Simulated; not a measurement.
# Interface layers in Al/LiH/Os

Aim: how does a layer inserted at one face change the conductance of Al/LiH/Os? The lower electrode is Al fcc(111), the upper one Os hcp(0001); the barrier is LiH rock salt(111) (H and H faces). In the first transport cell, after relaxation, the nearest pair of electrode and barrier is Al–H at 2.30 Å, at a slant, at the lower face and Os–H at 1.95 Å, at a slant, at the upper one. Added layers are forced onto the same net, whatever their own spacing. All share a net of side 2.835 Å, which strains the lower electrode by -0.8 %, the upper one by +3.1 % and the barrier by +0.0 %, against typed lattice constants near PBE's. The first steps treat the bulk electrodes alone.

Program: an electronic-structure code. Level of theory: PBE DFT, plane waves, PAW files, in the first sound run; inputs show where later runs differ. Results are calculated unless marked as measured.

## Step 1: Starting point

It takes space group R-3m (No. 166, trigonal). Conventional cell: a = 2.835 Å, b = 2.835 Å, c = 7.035 Å, α = 90.00°, β = 90.00°, γ = 120.00°. Nearest to Al lie 12 Al at 2.83 to 2.86 Å.

## Step 2: The strained electrode, 3 atoms, electrode Al fcc(111)

The electrode is held to the junction's net and relaxed along the normal; its spacing is used for the ideal lead layers.

input.yaml

```yaml
crystal:
  lattice:
    - [2.835, 0.0, 0.0]
    - [-1.4175, 2.4551820197, 0.0]
    - [0.0, 0.0, 7.0347125518]
  atoms:
    - { symbol: Al, position: [0.0, 0.0, 0.0] }
    - { symbol: Al, position: [0.3333333333, 0.6666666667, 0.3333333333] }
    - { symbol: Al, position: [0.6666666667, 0.3333333333, 0.6666666667] }
kpoints:
  mp_grid: { grid: [18, 18, 4] }
scf:
  occupations: { method: fermi_dirac, width: 0.1 }
  max_iter: 150
hamiltonian:
  xc: pbe
relax:
  f_tol: 0.01
  max_steps: 40
  cell: { fix: [a, b, angles] }
```

Run with:

```
dft run input.yaml --threads 4 --pin off --max-ram 10240MiB --backend cpu --events-out ev --progress --plain --runs-dir out
```

Numbers of over 12 decimals in the logs are rounded to 6 here.

What it wrote:

```text
Engine: dft, aarch64-unknown-linux-gnu
Pseudopotentials: kind: paw
Pseudopotential: Al, paw, valence charge 3, recommended cutoff 420 eV (normal), Al.paw
Functional definition: PBE
  parameter kappa = 0.804
  parameter beta = 0.066725
  exchange = pbe_x(kappa = kappa, mu = beta*pi^2/3)
  correlation = pbe_c(beta = beta)
Crystal: 3 atoms, lattice volume = 48.965 Å³
Basis set: ecut = 420 eV, 959 PW (Γ), exchange–correlation on 40×40×96 points (8 copies of the dense FFT grid, shifted against one another)
Bands: 9, of which v1, the nominal top of the filled ones, is band 5 counted from 1 (4 counted from 0)
Symmetry: 36 space group operations
Space group: R-3m (ITA 166), of the structure as read, at distance tolerance 3.7e-5 Å
k-points: 138 of 1296
Non-local potential: Al, projectors of the file, l = 0: 2, l = 1: 2, l = 2: 1
PAW form: soft (Blöchl's): semilocal exchange-correlation on the pseudo side does not see the compensation charge
PAW one-centre angular grid: Al, 110 points (default); XC on 64 Gauss nodes
Initial density: superposition of atomic densities (neutral atoms: chi_scale 0, normalization atom), corrected by the library's trained network
Initial wavefunctions: pseudopotential atomic-orbital guess
Functional: x = pbe(κ = 0.804, μ = 0.219515), c = pbe(β = 0.066725)
SCF iter   1: F=—  HF=-1612.529480 eV  |F-HF|=—  |Δ(HF+E_count)|=         —  Δρ=5.17e-4  dr2=5.62e-5  ethr=1.77e-3  ⟨swp⟩=5.8  Hψ=22300  notcnv=0  defer=23
automatic band count: the SCF goes on with 13 bands, as 9 were too few: the levels above may hold too much charge
preconditioner: auto → none  [metal: Δε(μ)=0.017 eV  Ē_g=10.432 eV  σ=0.100 eV  W_gap=0.04  n_scr=4 (ndim 8)  ℏωp=15.9 eV  f_vac=0.000  D(μ)=1.16/eV (n_scr^D=4)  sad-step TF]
SCF iter   2: F=—  HF=-1612.529583 eV  |F-HF|=—  |Δ(HF+E_count)|=   1.03e-4  Δρ=2.95e-4  dr2=1.99e-5  ethr=6.24e-7  ⟨swp⟩=2.0  Hψ=3314  notcnv=0  defer=24
iter 3 did not close the SCF: its close was put off for the readings that it lacked (scf_convergence_deferred on its scf_iter line)
SCF iter   3: F=-1612.529613 eV  HF=-1612.529613 eV  |F-HF|=2.49e-8  |Δ(HF+E_count)|=   2.98e-5  Δρ=1.52e-5  dr2=7.29e-8  ethr=2.21e-7  ⟨swp⟩=1.8  Hψ=1989  notcnv=0  defer=24
iter 4 did not close the SCF: its close was put off for the readings that it lacked (scf_convergence_deferred on its scf_iter line)
SCF iter   4: F=-1612.529613 eV  HF=-1612.529613 eV  |F-HF|=2.16e-9  |Δ(HF+E_count)|=   2.39e-8  Δρ=2.04e-6  dr2=6.88e-10  ethr=8.10e-10  ⟨swp⟩=2.2  Hψ=2175  notcnv=0  defer=24
iter 5 did not close the SCF: its close was put off for the readings that it lacked (scf_convergence_deferred on its scf_iter line)
SCF iter   5: F=-1612.529613 eV  HF=-1612.529613 eV  |F-HF|=4.77e-12  |Δ(HF+E_count)|=   2.19e-9  Δρ=3.09e-7  dr2=2.92e-11  ethr=7.64e-12  ⟨swp⟩=2.0  Hψ=2203  notcnv=0  defer=24
SCF iter   6: F=-1612.529613 eV  HF=-1612.529613 eV  |F-HF|=6.82e-13  |Δ(HF+E_count)|=  6.14e-12  Δρ=2.23e-8  dr2=2.45e-13  ethr=1.00e-12  ⟨swp⟩=1.0  Hψ=3884  notcnv=0
SCF 1 converged in 6 iterations: F = -1612.529613 eV  dr2 = 2.45e-13
  greatest PAW one-centre occupation: 0.446 electrons in one spin orbital (limit 2), on the Al atom at site 2 (counted from 0), in its partial waves of l = 0
relax step   1: F+E_penalty+E_count = -1612.52961326 eV  Δ(F+E_penalty+E_count) = +0.000e0 eV  max|allowed force component| = 2.879e-27 eV/Å  Δτ_max = 0.0000 Å  P = +0.871 GPa  Ω = 48.965 Å³  fix = [a, b, alpha, beta, gamma]  reactions: a +1.618, b +1.618 GPa  (6 SCF iters, dr2 threshold 1.00e-7 eV, accepted)
Crystal: 3 atoms, lattice volume = 48.756 Å³
Basis set: ecut = 420 eV, 947 PW (Γ), exchange–correlation on 40×40×96 points (8 copies of the dense FFT grid, shifted against one another)
Bands: 13, of which v1, the nominal top of the filled ones, is band 5 counted from 1 (4 counted from 0)
Initial density: handed on by an earlier stage of this run
Initial wavefunctions: those handed on with the density
iter 1 solved again at ethr=4.77e-7 eV; its pass at ethr=3.10e-3 eV (dr2=4.29e-5 eV) is discarded
SCF iter   1: F=—  HF=-1612.530034 eV  |F-HF|=—  |Δ(HF+E_count)|=         —  Δρ=2.78e-4  dr2=4.46e-5  ethr=4.77e-7  ⟨swp⟩=2.4  Hψ=12282  notcnv=0
preconditioner: auto → none  [metal: Δε(μ)=0.010 eV  Ē_g=10.461 eV  σ=0.100 eV  W_gap=0.03  n_scr=4 (ndim 8)  ℏωp=16.0 eV  f_vac=0.000  D(μ)=1.17/eV (n_scr^D=4)]
SCF iter   2: F=—  HF=-1612.530063 eV  |F-HF|=—  |Δ(HF+E_count)|=   2.95e-5  Δρ=1.14e-4  dr2=7.32e-6  ethr=4.77e-7  ⟨swp⟩=1.0  Hψ=1794  notcnv=0
iter 3 did not close the SCF: its close was put off for the readings that it lacked (scf_convergence_deferred on its scf_iter line)
SCF iter   3: F=-1612.530060 eV  HF=-1612.530060 eV  |F-HF|=1.21e-8  |Δ(HF+E_count)|=   3.70e-6  Δρ=5.38e-6  dr2=1.16e-8  ethr=8.13e-8  ⟨swp⟩=1.0  Hψ=1804  notcnv=0
iter 4 did not close the SCF: its close was put off for the readings that it lacked (scf_convergence_deferred on its scf_iter line)
SCF iter   4: F=-1612.530060 eV  HF=-1612.530060 eV  |F-HF|=3.64e-12  |Δ(HF+E_count)|=   1.42e-8  Δρ=5.31e-7  dr2=1.06e-10  ethr=1.29e-10  ⟨swp⟩=2.3  Hψ=2402  notcnv=0
iter 5 did not close the SCF: its close was put off for the readings that it lacked (scf_convergence_deferred on its scf_iter line)
SCF iter   5: F=-1612.530060 eV  HF=-1612.530060 eV  |F-HF|=1.59e-12  |Δ(HF+E_count)|=  8.19e-12  Δρ=7.83e-8  dr2=1.27e-12  ethr=1.18e-12  ⟨swp⟩=1.3  Hψ=1896  notcnv=0
SCF iter   6: F=-1612.530060 eV  HF=-1612.530060 eV  |F-HF|=6.82e-13  |Δ(HF+E_count)|=  9.09e-13  Δρ=3.67e-9  dr2=4.84e-15  ethr=1.00e-12  ⟨swp⟩=1.0  Hψ=4141  notcnv=0
SCF 2 converged in 6 iterations: F = -1612.530060 eV  dr2 = 4.84e-15
relax step   2: F+E_penalty+E_count = -1612.53005969 eV  Δ(F+E_penalty+E_count) = -4.464e-4 eV  max|allowed force component| = 2.409e-27 eV/Å  Δτ_max = 0.0000 Å  P = +1.219 GPa  Ω = 48.756 Å³  energy of the carried Pulay correction = +9.591e-5 eV  fix = [a, b, alpha, beta, gamma]  reactions: a +1.783, b +1.783 GPa  (6 SCF iters, dr2 threshold 3.00e-7 eV, accepted)
Crystal: 3 atoms, lattice volume = 48.782 Å³
iter 1 solved again at ethr=6.97e-9 eV; its pass at ethr=3.10e-3 eV (dr2=6.27e-7 eV) is discarded
SCF iter   1: F=—  HF=-1612.530010 eV  |F-HF|=—  |Δ(HF+E_count)|=         —  Δρ=3.36e-5  dr2=6.49e-7  ethr=6.97e-9  ⟨swp⟩=2.5  Hψ=11949  notcnv=0
preconditioner: auto → none  [metal: Δε(μ)=0.008 eV  Ē_g=10.458 eV  σ=0.100 eV  W_gap=0.02  n_scr=4 (ndim 8)  ℏωp=15.9 eV  f_vac=0.000  D(μ)=1.17/eV (n_scr^D=4)]
SCF iter   2: F=—  HF=-1612.530055 eV  |F-HF|=—  |Δ(HF+E_count)|=   4.46e-5  Δρ=1.52e-5  dr2=1.32e-7  ethr=6.97e-9  ⟨swp⟩=2.1  Hψ=2385  notcnv=0
iter 3 did not close the SCF: its close was put off for the readings that it lacked (scf_convergence_deferred on its scf_iter line)
SCF iter   3: F=-1612.530055 eV  HF=-1612.530055 eV  |F-HF|=4.36e-10  |Δ(HF+E_count)|=   6.38e-8  Δρ=1.63e-6  dr2=1.41e-9  ethr=1.46e-9  ⟨swp⟩=1.2  Hψ=1931  notcnv=0
iter 4 did not close the SCF: its close was put off for the readings that it lacked (scf_convergence_deferred on its scf_iter line)
SCF iter   4: F=-1612.530055 eV  HF=-1612.530055 eV  |F-HF|=1.30e-11  |Δ(HF+E_count)|=  3.67e-10  Δρ=3.83e-7  dr2=5.83e-11  ethr=1.57e-11  ⟨swp⟩=1.7  Hψ=2123  notcnv=0
iter 5 did not close the SCF: its close was put off for the readings that it lacked (scf_convergence_deferred on its scf_iter line)
SCF iter   5: F=-1612.530055 eV  HF=-1612.530055 eV  |F-HF|=2.27e-13  |Δ(HF+E_count)|=  1.11e-11  Δρ=3.10e-8  dr2=3.75e-13  ethr=1.00e-12  ⟨swp⟩=1.0  Hψ=1794  notcnv=0
SCF iter   6: F=-1612.530055 eV  HF=-1612.530055 eV  |F-HF|=4.55e-13  |Δ(HF+E_count)|=  2.27e-13  Δρ=5.99e-9  dr2=1.13e-14  ethr=1.00e-12  ⟨swp⟩=1.0  Hψ=4140  notcnv=0
SCF 3 converged in 6 iterations: F = -1612.530055 eV  dr2 = 1.13e-14
relax step   3: F+E_penalty+E_count = -1612.53005481 eV  Δ(F+E_penalty+E_count) = +4.878e-6 eV  max|allowed force component| = 2.378e-27 eV/Å  Δτ_max = 0.0000 Å  P = +1.175 GPa  Ω = 48.782 Å³  energy of the carried Pulay correction = +8.390e-5 eV  fix = [a, b, alpha, beta, gamma]  reactions: a +1.762, b +1.762 GPa  (6 SCF iters, dr2 threshold 1.99e-8 eV, accepted)
Initial wavefunctions: pseudopotential atomic-orbital guess (no wavefunctions were taken with the density)
iter 1 solved again at ethr=7.18e-10 eV; its pass at ethr=3.10e-3 eV (dr2=6.46e-8 eV) is discarded
SCF iter   1: F=—  HF=-1612.529928 eV  |F-HF|=—  |Δ(HF+E_count)|=         —  Δρ=5.28e-6  dr2=3.27e-9  ethr=7.18e-10  ⟨swp⟩=3.2  Hψ=17107  notcnv=0
SCF iter   2: F=—  HF=-1612.529973 eV  |F-HF|=—  |Δ(HF+E_count)|=   4.47e-5  Δρ=2.31e-6  dr2=8.69e-10  ethr=3.64e-11  ⟨swp⟩=2.9  Hψ=2867  notcnv=0
SCF iter   3: F=—  HF=-1612.529973 eV  |F-HF|=—  |Δ(HF+E_count)|=  8.97e-10  Δρ=1.51e-6  dr2=2.96e-10  ethr=9.66e-12  ⟨swp⟩=1.0  Hψ=1794  notcnv=0
iter 4 did not close the SCF: its close was put off for the readings that it lacked (scf_convergence_deferred on its scf_iter line)
SCF iter   4: F=-1612.529973 eV  HF=-1612.529973 eV  |F-HF|=1.36e-12  |Δ(HF+E_count)|=  8.64e-10  Δρ=1.70e-7  dr2=1.29e-11  ethr=3.29e-12  ⟨swp⟩=2.1  Hψ=2433  notcnv=0
iter 5 did not close the SCF: its close was put off for the readings that it lacked (scf_convergence_deferred on its scf_iter line)
SCF iter   5: F=-1612.529973 eV  HF=-1612.529973 eV  |F-HF|=6.82e-13  |Δ(HF+E_count)|=  2.27e-13  Δρ=8.00e-8  dr2=2.52e-12  ethr=1.00e-12  ⟨swp⟩=1.0  Hψ=1794  notcnv=0
iter 6 did not close the SCF: its close was put off for the readings that it lacked (scf_convergence_deferred on its scf_iter line)
SCF iter   6: F=-1612.529973 eV  HF=-1612.529973 eV  |F-HF|=6.82e-13  |Δ(HF+E_count)|=  9.09e-13  Δρ=3.69e-8  dr2=5.08e-13  ethr=1.00e-12  ⟨swp⟩=1.0  Hψ=1794  notcnv=0
iter 7 did not close the SCF: its close was put off for the readings that it lacked (scf_convergence_deferred on its scf_iter line)
SCF iter   7: F=-1612.529973 eV  HF=-1612.529973 eV  |F-HF|=2.27e-13  |Δ(HF+E_count)|=  9.09e-13  Δρ=1.08e-8  dr2=4.30e-14  ethr=1.00e-12  ⟨swp⟩=1.0  Hψ=1795  notcnv=0
SCF iter   8: F=-1612.529973 eV  HF=-1612.529973 eV  |F-HF|=2.27e-13  |Δ(HF+E_count)|=  2.27e-13  Δρ=1.80e-9  dr2=1.20e-15  ethr=1.00e-12  ⟨swp⟩=2.0  Hψ=4760  notcnv=0
SCF 4 converged in 8 iterations: F = -1612.529973 eV  dr2 = 1.20e-15
relax step   4: F+E_penalty+E_count = -1612.52997297 eV  Δ(F+E_penalty+E_count) = +8.184e-5 eV  max|allowed force component| = 3.496e-27 eV/Å  Δτ_max = 0.0000 Å  P = +1.172 GPa  Ω = 48.782 Å³  fix = [a, b, alpha, beta, gamma]  reactions: a +1.761, b +1.761 GPa  stress off target by 5.73e-3 GPa on what of the cell is left free  SCF on the basis re-selected at this cell (its energy is not comparable with the rows above)  (8 SCF iters)
basis re-selected at this cell: Δ(F+E_penalty+E_count) = +8.184e-5 eV, ΔP = -0.002 GPa vs the last step (what re-selecting the basis moved, of the pressure what is left beyond the Pulay correction that the steps carried, after the strain that the cell walked since its last selection, with what the two solves' SCF thresholds leave and, on support functions, any second-order correction that the steps lacked; it is no m [...]
SCF converged after 8 iterations
Free energy (F): -1612.529973 eV
Harris-Foulkes:  -1612.529973 eV  (|F-HF|=2.27e-13)
Internal energy: -1612.491293 eV  (E = F + TS)
E sigma→0 (E₀):  -1612.510633 eV
Entropy (-TS):   -0.038680 eV (-12.893 meV/atom)
Fermi energy:    8.100079 eV
--- Per-component energies (eV) ---
  E_band       = 32.727940
  E_kinetic    = 68.988076
  E_local      = 30.365259  (includes V_loc(G=0)·N_el)
  E_nonlocal   = 31.018917
  E_hartree    = 0.322887
  E_xc         = -119.482600
  E_vxc        = -87.247141  (∫ρ·V_xc dr)
  E_paw        = -1402.085379  (= ΣΔE_a)
  E_vpaw       = -11.042939  (= ΣTr[D̂ρ^β])
  E_aug_tail   = -0.000007  (compensation charges beyond the density's cutoff)
  E_ewald      = -221.618446
  E_smearing   = -0.038680  (= −TS)
  E_closure    = 0.000000  (closes the sum)
  Σ components = -1612.529973   (vs F -1612.529973, Δ=0.00e0)
--- Forces (eV/Å), atoms counted from 1 ---
  atom   1  Al     0.00000000    -0.00000000     0.00000000
  atom   2  Al     0.00000000     0.00000000     0.00000000
  atom   3  Al    -0.00000000     0.00000000     0.00000000
  max |Σ_I F_I| component: 5.24e-27 eV/Å
--- Stress (GPa, compression-positive) ---
        1.761180      -0.000000       0.000000
       -0.000000       1.761180      -0.000000
        0.000000      -0.000000      -0.005727
  P = ⅓ Tr σ = 1.1722 GPa (11.722 kbar)
--- Relaxed structure (3 steps of the walk, 3 accepted, 1 SCFs on fresh bases) ---
  F+E_penalty+E_count = -1612.52997297 eV   max|allowed force component| = 3.496e-27 eV/Å   (the final SCF, on the basis selected at the relaxed cell)
  cell:  # Å, volume = 48.7825 Å³
    - [2.835000, 0, 0]
    - [-1.417500, 2.455182, 0]
    - [0, 0, 7.008530]
  atoms:
    - { symbol: Al, position: [0, 0, 0] }
    - { symbol: Al, position: [0.333333, 0.666667, 0.333333] }
    - { symbol: Al, position: [0.666667, 0.333333, 0.666667] }
```

Run time: 4.6 s. Hardware: 4 threads of Arm Neoverse V1, shared host; peak memory 0.38 GiB; 16 s of CPU time.

Relaxation path:

```
step  energy less that of the first step (eV)  largest force component (eV/Å)  pressure (GPa)  volume (Å³)
   1                                   0.0000                          0.0000            0.87        48.96
   2                                  -0.0004                          0.0000            1.22        48.76
   3                                  -0.0004                          0.0000            1.17        48.78
  4*                                  -0.0004                          0.0000            1.17        48.78
```

Relaxation steps marked * repeat the geometry before them on a plane-wave basis chosen anew for their cell, so energy and pressure can jump there.

Forces are held to the 36 operations that the run works with; a distortion that breaks them can't arise in this run.

```
conventional cell, symmetrised  before  after  change
                         a (Å)   2.835  2.835  -0.0 %
                         b (Å)   2.835  2.835  -0.0 %
                         c (Å)   7.035  7.009  -0.4 %
              volume (Å³/atom)   16.32  16.26  -0.4 %
```

The relaxed structure:

```cif
data_structure
_symmetry_space_group_name_H-M 'P 1'
_symmetry_Int_Tables_number 1
_cell_length_a 2.8350
_cell_length_b 2.8350
_cell_length_c 7.0085
_cell_angle_alpha 90.000
_cell_angle_beta 90.000
_cell_angle_gamma 120.000
_cell_volume 48.78
loop_
_atom_site_label
_atom_site_type_symbol
_atom_site_fract_x
_atom_site_fract_y
_atom_site_fract_z
_atom_site_occupancy
Al1 Al 0.00000 0.00000 0.00000 1
Al2 Al 0.33333 0.66667 0.33333 1
Al3 Al 0.66667 0.33333 0.66667 1
```

This step gave:

| Quantity | Value |
| --- | --- |
| free energy | -1612.5300 eV |
| Fermi energy | 8.100 eV |
| pressure | 1.172 GPa |

[end of part 1 of 7]

[Logs are printed without paths, hosts, clocks, repeated set-up lines and the standing remarks that a program may print on its own settings, such as how far it seeks lower states.]

[Hosts, paths, dates, database ids (printed as entryN), source tags and the programs' standing remarks are cut or masked in the printed files.]
